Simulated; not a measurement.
# Straining H2CClF (P2_1): density functionals against G0W0, part 4 of 5

Wanted: gap changes of H2CClF (P2_1) under several strains (per length; ions relaxed at each).

A semilocal functional, HSE06 and G0W0, plane waves, PAW. Known limits of the many-body steps: not at the basis limit; coarse k mesh.

So far. Step 16 (Uniaxial along z +4.0 %: PBE): The gap is indirect, with the least direct gap 0.04 eV higher. Step 17 (Uniaxial along z +4.0 %: G0W0): The gap on the mesh goes from 5.98 eV to 10.06 eV, a correction of +4.09 eV. Between the two edge states, bare exchange in place of the xc potential would open the gap by 10.36 eV, and correlation takes back 6.28 eV.

## (18) Uniaxial along z +4.0 %: HSE06

This step: DFT, HSE06, plane waves, PAW; PAW set soft_1.

Input file input.yaml:

```yaml
crystal:
  lattice:
    - [5.0206, 0.0, 0.0]
    - [0.0, 4.1477, 0.0]
    - [-2.1143188253, 0.0, 6.6860002262]
  atoms:
    - { symbol: H, position: [0.2735707245, 0.3889461892, 0.1550007486] }
    - { symbol: H, position: [0.7264292755, 0.8889461892, 0.8449992514] }
    - { symbol: H, position: [0.5663799543, 0.1189996532, 0.2702605248] }
    - { symbol: H, position: [0.4336200457, 0.6189996532, 0.7297394752] }
    - { symbol: C, position: [0.3420764184, 0.1416075453, 0.1957271982] }
    - { symbol: C, position: [0.6579235816, 0.6416075453, 0.8042728018] }
    - { symbol: Cl, position: [0.1633127779, -0.0019348748, 0.3643053544] }
    - { symbol: Cl, position: [0.8366872221, 0.4980651252, 0.6356946456] }
    - { symbol: F, position: [0.2704493145, 0.9528814871, 0.0254621333] }
    - { symbol: F, position: [0.7295506855, 0.4528814871, 0.9745378667] }
kpoints:
  mp_grid: { grid: [4, 4, 2] }
  band_path:
    path:
      - [0.0, 0.0, 0.0]
      - [0.0, 0.5, 0.0]
      - [0.0, 0.5, 0.5]
      - [0.0, 0.0, 0.5]
      - [-0.5, 0.0, 0.5]
      - [-0.5, 0.5, 0.5]
      - [-0.5, 0.5, 0.0]
      - [-0.5, 0.0, 0.0]
      - [-0.5, 0.45, 0.0]
    npoints: 1
hamiltonian:
  xc: hse06
  pseudopotentials: { kind: paw, paw: { folder: soft_1 } }
scf:
  occupations: { method: fixed }
  n_extra_bands: 7
output:
  eigenvalues: true
  write_density: true
  write_potential: true
  elf: true
  volumetric_format: npy
```

Run with:

```console
> dft run input.yaml --threads 2 --pin off --max-ram 92160MiB --backend cuda --events-out ev --progress --plain --runs-dir out --devices 1 --max-vram 13GiB
```

Numbers of over 12 decimals in the logs are rounded to 6 here.

Log:

```text
[...]
GPUs: using 1 of 1 available (devices: 1).
[...]
GPU FFT provider: cuFFT
GPU libraries: cuBLAS 13.8.2, cuFFT 12.4.0, cuSOLVER 12.3.4
Crystal: 10 atoms, lattice volume = 139.229 Å³
Basis set: ecut = 420 eV, 2719 PW (Γ)
Bands: 27, of which v1, the nominal top of the filled ones, is band 20 counted from 1 (19 counted from 0)
Symmetry: 2 space group operations
[...]
k-points: 18 of 32 (time reversal used)
[...]
Fermi energy:    -2.007041 eV
[...]
--- Band table (eV; the first three rows and the last of 18) ---
  k-point 0: bands = [... 16 lower, -2.7565, -2.7369, -2.6946, -2.2733, 6.0838, 6.3809, 6.5788, 7.8885, ... 3 higher]
  k-point 1: bands = [... 16 lower, -2.8889, -2.6305, -2.6089, -2.2955, 6.1456, 6.1944, 6.7981, 7.3687, ... 3 higher]
  k-point 2: bands = [... 16 lower, -2.8472, -2.7986, -2.5883, -2.2568, 6.0036, 6.4203, 7.0059, 8.1267, ... 3 higher]
  k-point 17: bands = [... 16 lower, -2.8049, -2.8049, -2.0070, -2.0070, 6.3140, 6.3140, 7.4832, 7.4832, ... 3 higher]
[key lines of the parts left out:]
Free energy (F): -4342.705644 eV
```

The job ended after 24 s (1 × NVIDIA H100 80GB HBM3 (shared by 6 runs) with 2 threads of AMD EPYC 7R13 (Zen 3), shared host; peak memory 1.3 GiB; 25 s of CPU time).

This step gave:

```
gap                  : 7.723 eV
valence top at       : k = (-0.500, 0.450, 0.000)
conduction bottom at : Y_2
least direct gap     : 7.748 eV
```

The gap stands +1.75 eV against PBE.

## (19) Biaxial in xy -2.0 %: relaxing the ions

This step: DFT, PBE, plane waves, PAW; PAW set soft_1.

The cell differs from the one that the last finished run ended in (a 5.021 → 4.920 Å, b 4.148 → 4.065 Å, c 7.012 → 6.755 Å, β 107.5 → 107.9°).

Input file input.yaml:

```yaml
crystal:
  lattice:
    - [4.920188, 0.0, 0.0]
    - [0.0, 4.064746, 0.0]
    - [-2.0720324488, 0.0, 6.4288463713]
  atoms:
    - { symbol: H, position: [0.2844599812, 0.3914798997, 0.1554950368] }
    - { symbol: H, position: [0.7155400188, 0.8914798997, 0.8445049632] }
    - { symbol: H, position: [0.5703338241, 0.1082810285, 0.2707739686] }
    - { symbol: H, position: [0.4296661759, 0.6082810285, 0.7292260314] }
    - { symbol: C, position: [0.3455803542, 0.1409108762, 0.1943099806] }
    - { symbol: C, position: [0.6544196458, 0.6409108762, 0.8056900194] }
    - { symbol: Cl, position: [0.1664256036, 0.0017027134, 0.3683328175] }
    - { symbol: Cl, position: [0.8335743964, 0.5017027134, 0.6316671825] }
    - { symbol: F, position: [0.2641107679, 0.9581254822, 0.0147867764] }
    - { symbol: F, position: [0.7358892321, 0.4581254822, 0.9852132236] }
kpoints:
  mp_grid: { grid: [4, 6, 4] }
hamiltonian:
  xc: pbe
  pseudopotentials: { kind: paw, paw: { folder: soft_1 } }
scf:
  occupations: { method: fermi_dirac, width: 0.02 }
relax:
  f_tol: 0.01
```

Log:

```text
GPUs: using 1 of 1 available (devices: 1).
[...]
GPU FFT provider: cuFFT
GPU libraries: cuBLAS 13.8.2, cuFFT 12.4.0, cuSOLVER 12.3.4
Crystal: 10 atoms, lattice volume = 128.573 Å³
Basis set: ecut = 420 eV, 2531 PW (Γ), exchange–correlation on 72×60×96 points (8 copies of the dense FFT grid, shifted against one another)
Bands: 30, of which v1, the nominal top of the filled ones, is band 20 counted from 1 (19 counted from 0)
[...]
- { symbol: H, position: [0.709393, 0.899200, 0.838855] }
    - { symbol: H, position: [0.577144, 0.101523, 0.268153] }
    - { symbol: H, position: [0.422856, 0.601523, 0.731847] }
    - { symbol: C, position: [0.348686, 0.141356, 0.194625] }
    - { symbol: C, position: [0.651314, 0.641356, 0.805375] }
    - { symbol: Cl, position: [0.166262, -0.00518336, 0.368540] }
    - { symbol: Cl, position: [0.833738, 0.494817, 0.631460] }
    - { symbol: F, position: [0.260514, 0.963604, 0.011708] }
    - { symbol: F, position: [0.739486, 0.463604, 0.988292] }
[key lines of the parts left out:]
SCF converged after 5 iterations
Free energy (F): -4341.567292 eV
Fermi energy:    2.694599 eV
```

Elapsed: 11 s, on 1 × NVIDIA H100 80GB HBM3 (shared by 6 runs) with 2 threads; peak memory 0.97 GiB.

The steps of the relaxation:

```
step  energy less that of the first step (eV)  largest force component (eV/Å)
   1                                   0.0000                          0.7021
   2                                  -0.0345                          0.2019
   3                                  -0.0375                          0.0588
   4                                  -0.0366                          0.1252
   5                                  -0.0391                          0.0444
   6                                  -0.0401                          0.0230
   7                                  -0.0403                          0.0163
   8                                  -0.0402                          0.0130
   9                                  -0.0403                          0.0163
  10                                  -0.0402                          0.0135
  11                                  -0.0403                          0.0033
```

Relaxation steps 4, 8, 10 were tried and not accepted.

Forces are held to the 2 operations that the run works with; a distortion that breaks them can't arise in this run.

The atoms that moved most (Å):

```
atom      dx      dy      dz  length
  H1   0.019   0.031   0.036   0.051
  H2  -0.019   0.031  -0.036   0.051
  H3   0.039  -0.027  -0.017   0.051
  H4  -0.039  -0.027   0.017   0.051
  F9  -0.011   0.022  -0.020   0.032
 F10   0.011   0.022   0.020   0.032
 Cl7  -0.001  -0.028   0.001   0.028
 Cl8   0.001  -0.028  -0.001   0.028
```

## (20) Biaxial in xy -2.0 %: PBE

Input file input.yaml:

```yaml
crystal:
  lattice:
    - [4.920188, 0.0, 0.0]
    - [0.0, 4.064746, 0.0]
    - [-2.0720324488, 0.0, 6.4288463713]
  atoms:
    - { symbol: H, position: [0.2906065697, 0.3992000413, 0.1611451841] }
    - { symbol: H, position: [0.7093934303, 0.8992000413, 0.8388548159] }
    - { symbol: H, position: [0.5771436384, 0.1015226723, 0.268152758] }
    - { symbol: H, position: [0.4228563616, 0.6015226723, 0.731847242] }
    - { symbol: C, position: [0.348685855, 0.1413563817, 0.1946253876] }
    - { symbol: C, position: [0.651314145, 0.6413563817, 0.8053746124] }
    - { symbol: Cl, position: [0.1662622629, -0.0051833618, 0.3685403124] }
    - { symbol: Cl, position: [0.8337377371, 0.4948166382, 0.6314596876] }
    - { symbol: F, position: [0.2605136246, 0.9636042666, 0.0117078867] }
    - { symbol: F, position: [0.7394863754, 0.4636042666, 0.9882921133] }
kpoints:
  mp_grid: { grid: [6, 6, 4] }
  band_path:
    path:
      - [0.0, 0.0, 0.0]
      - [0.0, 0.5, 0.0]
      - [0.0, 0.5, 0.5]
      - [0.0, 0.0, 0.5]
      - [-0.5, 0.0, 0.5]
      - [-0.5, 0.5, 0.5]
      - [-0.5, 0.5, 0.0]
      - [-0.5, 0.0, 0.0]
      - [-0.5, 0.45, 0.0]
    npoints: 1
hamiltonian:
  xc: pbe
  pseudopotentials: { kind: paw, paw: { folder: soft_1 } }
scf:
  occupations: { method: fermi_dirac, width: 0.02 }
  n_extra_bands: 7
output:
  eigenvalues: true
  forces: true
  stress: true
```

Log:

```text
[...]
GPUs: using 1 of 1 available (devices: 1).
[...]
GPU FFT provider: cuFFT
GPU libraries: cuBLAS 13.8.2, cuFFT 12.4.0, cuSOLVER 12.3.4
Crystal: 10 atoms, lattice volume = 128.573 Å³
Basis set: ecut = 420 eV, 2531 PW (Γ), exchange–correlation on 72×60×96 points (8 copies of the dense FFT grid, shifted against one another)
[...]
k-point 0: bands = [... 16 lower, -1.1928, -1.1243, -1.0967, -0.6338, 5.9993, 6.2492, 6.8524, 7.9140, ... 3 higher]
  k-point 1: bands = [... 16 lower, -1.2545, -1.0832, -1.0344, -0.6432, 6.0125, 6.2179, 6.8845, 7.6383, ... 3 higher]
  k-point 2: bands = [... 16 lower, -1.2687, -1.0439, -1.0137, -0.6512, 6.0727, 6.1219, 7.0530, 7.3008, ... 3 higher]
  k-point 55: bands = [... 16 lower, -1.1250, -1.1250, -0.3374, -0.3374, 6.1943, 6.1943, 7.4965, 7.4965, ... 3 higher]
[key lines of the parts left out:]
SCF converged after 9 iterations
Free energy (F): -4341.567300 eV
Fermi energy:    2.692759 eV
P = ⅓ Tr σ = 1.7857 GPa (17.857 kbar)
```

It took 4.8 s on 1 × NVIDIA H100 80GB HBM3 (shared by 6 runs) with 2 threads; peak memory 0.94 GiB; 4.9 s of CPU time.

This step gave:

```yaml
pressure: 1.786 GPa
gap: 5.985 eV
valence_top_at: k = (-0.500, 0.450, 0.000)
conduction_bottom_at: Y_2
least_direct_gap: 6.050 eV
```

The gap is indirect, with the least direct gap 0.06 eV higher.

## (21) Biaxial in xy -2.0 %: G0W0

This step: G0W0 on PBE, plane waves, PAW; PAW set soft_1.

input.yaml, the sections that differ from step 20:

```yaml
kpoints:
  mp_grid: { grid: [4, 4, 2] }
scf:
  occupations: { method: fixed }
gw:
  n_empty_bands: 503
  ecut_chi: 140
  qp_bands: [v3, c3]
  qp_kpoints: band_edges
  screening: { model: contour_deformation }
# crystal, hamiltonian: as in step 20
# output: removed
```

Log:

```text
GPUs: using 1 of 1 available (devices: 1).
[...]
GPU FFT provider: cuFFT
GPU libraries: cuBLAS 13.8.2, cuFFT 12.4.0, cuSOLVER 12.3.4
Crystal: 10 atoms, lattice volume = 128.573 Å³
Basis set: ecut = 420 eV, 2531 PW (Γ)
Bands: 30, of which v1, the nominal top of the filled ones, is band 20 counted from 1 (19 counted from 0)
Symmetry: 2 space group operations
[...]
k-points: 18 of 32 (time reversal used)
[...]
1    19     -1.0136   -20.8242     2.5512   -16.0327  0.8097    -3.3103    -3.2540  root
[...]
17    20     -0.3373   -21.9168     2.5421   -17.1911  0.8157    -2.5664    -2.5209  root
    17    21      6.1943    -9.4311    -4.0289   -15.3864  0.8285     8.1512     8.1206  root
    17    22      6.1943    -9.4311    -4.0289   -15.3864  0.8285     8.1512     8.1206  root
    17    23      7.4965    -7.1538    -3.8363   -12.6300  0.8464     9.1577     9.1364  root
[key lines of the parts left out:]
SCF converged after 9 iterations
Free energy (F): -4341.567315 eV
Fermi energy:    -0.319949 eV
```

Run time: 30 s. Hardware: 1 × NVIDIA H100 80GB HBM3 (shared by 6 runs) with 2 threads; peak memory 2.1 GiB.

Numbers from this step:

| Property | Result |
| --- | --- |
| bands summed | 523 |
| RPA ε∞ on this mesh (eigenvalues) | 2.051, 2.080, 2.419 |
| plane waves in the screening matrix | 479 |
| G0W0 gap on the mesh | 9.931 eV |
| k of the valence top | -0.5, -0.5, 0 |
| k of the conduction bottom | -0.5, 0, 0 |
| starting gap on the mesh | 5.988 eV |
| least direct G0W0 gap on the computed points | 9.994 eV |

The gap on the mesh goes from 5.99 eV to 9.93 eV, a correction of +3.94 eV. Between the two edge states, bare exchange in place of the xc potential would open the gap by 10.44 eV, and correlation takes back 6.50 eV.

## (22) Biaxial in xy -2.0 %: HSE06

This step: DFT, HSE06, plane waves, PAW; PAW set soft_1.

input.yaml, as its differences from that of step 21:

```diff
@@ -18,4 +18,16 @@
   mp_grid: { grid: [4, 4, 2] }
+  band_path:
+    path:
+      - [0.0, 0.0, 0.0]
+      - [0.0, 0.5, 0.0]
+      - [0.0, 0.5, 0.5]
+      - [0.0, 0.0, 0.5]
+      - [-0.5, 0.0, 0.5]
+      - [-0.5, 0.5, 0.5]
+      - [-0.5, 0.5, 0.0]
+      - [-0.5, 0.0, 0.0]
+      - [-0.5, 0.45, 0.0]
+    npoints: 1
 hamiltonian:
-  xc: pbe
+  xc: hse06
   pseudopotentials: { kind: paw, paw: { folder: soft_1 } }
@@ -23,7 +35,8 @@
   occupations: { method: fixed }
-gw:
-  n_empty_bands: 503
-  ecut_chi: 140
-  qp_bands: [v3, c3]
-  qp_kpoints: band_edges
-  screening: { model: contour_deformation }
+  n_extra_bands: 7
+output:
+  eigenvalues: true
+  write_density: true
+  write_potential: true
+  elf: true
+  volumetric_format: npy
```

Log:

```text
[...]
GPUs: using 1 of 1 available (devices: 1).
[...]
GPU FFT provider: cuFFT
GPU libraries: cuBLAS 13.8.2, cuFFT 12.4.0, cuSOLVER 12.3.4
Crystal: 10 atoms, lattice volume = 128.573 Å³
Basis set: ecut = 420 eV, 2531 PW (Γ)
Bands: 27, of which v1, the nominal top of the filled ones, is band 20 counted from 1 (19 counted from 0)
Symmetry: 2 space group operations
[...]
k-points: 18 of 32 (time reversal used)
[...]
Fermi energy:    -1.415883 eV
[...]
--- Band table (eV; the first three rows and the last of 18) ---
  k-point 0: bands = [... 16 lower, -2.3081, -2.2307, -2.2198, -1.7031, 6.6722, 6.9493, 7.3684, 8.6275, ... 3 higher]
  k-point 1: bands = [... 16 lower, -2.3940, -2.1580, -2.1217, -1.7137, 6.7529, 6.8251, 7.5360, 8.0330, ... 3 higher]
  k-point 2: bands = [... 16 lower, -2.3688, -2.2669, -2.0910, -1.6876, 6.6316, 6.9912, 7.7656, 8.7126, ... 3 higher]
  k-point 17: bands = [... 16 lower, -2.2410, -2.2410, -1.4282, -1.4282, 6.9225, 6.9225, 8.1322, 8.1322, ... 3 higher]
[key lines of the parts left out:]
Free energy (F): -4342.632568 eV
```

Run time: 25 s. Hardware: 1 × NVIDIA H100 80GB HBM3 (shared by 6 runs) with 2 threads; peak memory 1.3 GiB; 23 s of CPU time.

This step gave:

```yaml
gap: 7.747 eV
valence_top_at: k = (-0.500, 0.450, 0.000)
conduction_bottom_at: Y_2
least_direct_gap: 7.791 eV
```

The gap stands +1.76 eV against PBE.

## (23) Uniaxial along x +3.0 %: relaxing the ions

This step: DFT, PBE, plane waves, PAW; PAW set soft_1.

The cell differs from the one that the last finished run ended in (a 4.920 → 5.171 Å, b 4.065 → 4.148 Å, c 6.755 → 6.788 Å, β 107.9 → 108.7°).

Input file input.yaml:

```yaml
crystal:
  lattice:
    - [5.171218, 0.0, 0.0]
    - [0.0, 4.1477, 0.0]
    - [-2.1777483901, 0.0, 6.4288463713]
  atoms:
    - { symbol: H, position: [0.2844599812, 0.3914798997, 0.1554950368] }
    - { symbol: H, position: [0.7155400188, 0.8914798997, 0.8445049632] }
    - { symbol: H, position: [0.5703338241, 0.1082810285, 0.2707739686] }
    - { symbol: H, position: [0.4296661759, 0.6082810285, 0.7292260314] }
    - { symbol: C, position: [0.3455803542, 0.1409108762, 0.1943099806] }
    - { symbol: C, position: [0.6544196458, 0.6409108762, 0.8056900194] }
    - { symbol: Cl, position: [0.1664256036, 0.0017027134, 0.3683328175] }
    - { symbol: Cl, position: [0.8335743964, 0.5017027134, 0.6316671825] }
    - { symbol: F, position: [0.2641107679, 0.9581254822, 0.0147867764] }
    - { symbol: F, position: [0.7358892321, 0.4581254822, 0.9852132236] }
kpoints:
  mp_grid: { grid: [4, 6, 4] }
hamiltonian:
  xc: pbe
  pseudopotentials: { kind: paw, paw: { folder: soft_1 } }
scf:
  occupations: { method: fermi_dirac, width: 0.02 }
relax:
  f_tol: 0.01
output:
  write_density: true
  write_potential: true
  elf: true
  volumetric_format: npy
```

Log:

```text
GPUs: using 1 of 1 available (devices: 1).
[...]
GPU FFT provider: cuFFT
GPU libraries: cuBLAS 13.8.2, cuFFT 12.4.0, cuSOLVER 12.3.4
Crystal: 10 atoms, lattice volume = 137.890 Å³
Basis set: ecut = 420 eV, 2701 PW (Γ), exchange–correlation on 72×60×96 points (8 copies of the dense FFT grid, shifted against one another)
Bands: 30, of which v1, the nominal top of the filled ones, is band 20 counted from 1 (19 counted from 0)
[...]
- { symbol: H, position: [0.718693, 0.889040, 0.850110] }
    - { symbol: H, position: [0.561652, 0.111947, 0.274052] }
    - { symbol: H, position: [0.438348, 0.611947, 0.725948] }
    - { symbol: C, position: [0.342719, 0.140510, 0.194470] }
    - { symbol: C, position: [0.657281, 0.640510, 0.805530] }
    - { symbol: Cl, position: [0.167224, 0.00987311, 0.368115] }
    - { symbol: Cl, position: [0.832776, 0.509873, 0.631885] }
    - { symbol: F, position: [0.266753, 0.949130, 0.018568] }
    - { symbol: F, position: [0.733247, 0.449130, 0.981432] }
[key lines of the parts left out:]
SCF converged after 5 iterations
Free energy (F): -4341.644647 eV
Fermi energy:    2.133303 eV
```

Wall time 13 s (1 × NVIDIA H100 80GB HBM3 (shared by 6 runs) with 2 threads); peak memory 1 GiB.

Step by step:

```
step  energy less that of the first step (eV)  largest force component (eV/Å)
   1                                   0.0000                          0.7639
   2                                  -0.0320                          0.2574
   3                                  -0.0326                          0.1085
   4                                  -0.0374                          0.1263
   5                                  -0.0380                          0.0632
   6                                  -0.0382                          0.0466
   7                                  -0.0385                          0.0177
   8                                  -0.0382                          0.0573
   9                                  -0.0385                          0.0014
```

Relaxation step 8 was tried and not accepted.

Forces are held to the 2 operations that the run works with; a distortion that breaks them can't arise in this run.

The atoms that moved most (Å):

```
atom      dx      dy      dz  length
  H3  -0.052   0.015   0.021   0.058
  H4   0.052   0.015  -0.021   0.058
 F10  -0.005  -0.037  -0.024   0.045
  F9   0.005  -0.037   0.024   0.045
  H1  -0.004  -0.010  -0.036   0.038
  H2   0.004  -0.010   0.036   0.038
 Cl8  -0.005   0.034   0.001   0.034
 Cl7   0.005   0.034  -0.001   0.034
```

(Part 4 of 5 ends here.)

[Paths, hosts, dates, memory and timing lines, banners, echoed tables and standing remarks are left out of the program output.]

[Logs are printed without paths, hosts, clocks, repeated set-up lines and the standing remarks that a program may print on its own settings, such as how far it seeks lower states.]

[Runs of the session that timed out or met a known fault of the program may be left out.]

[Cells called generated may have been cut or substituted from an entry of the Crystallography Open Database or the Materials Project.]

[Hosts, paths, dates, database ids (printed as entryN), source tags and the programs' standing remarks are cut or masked in the printed files.]
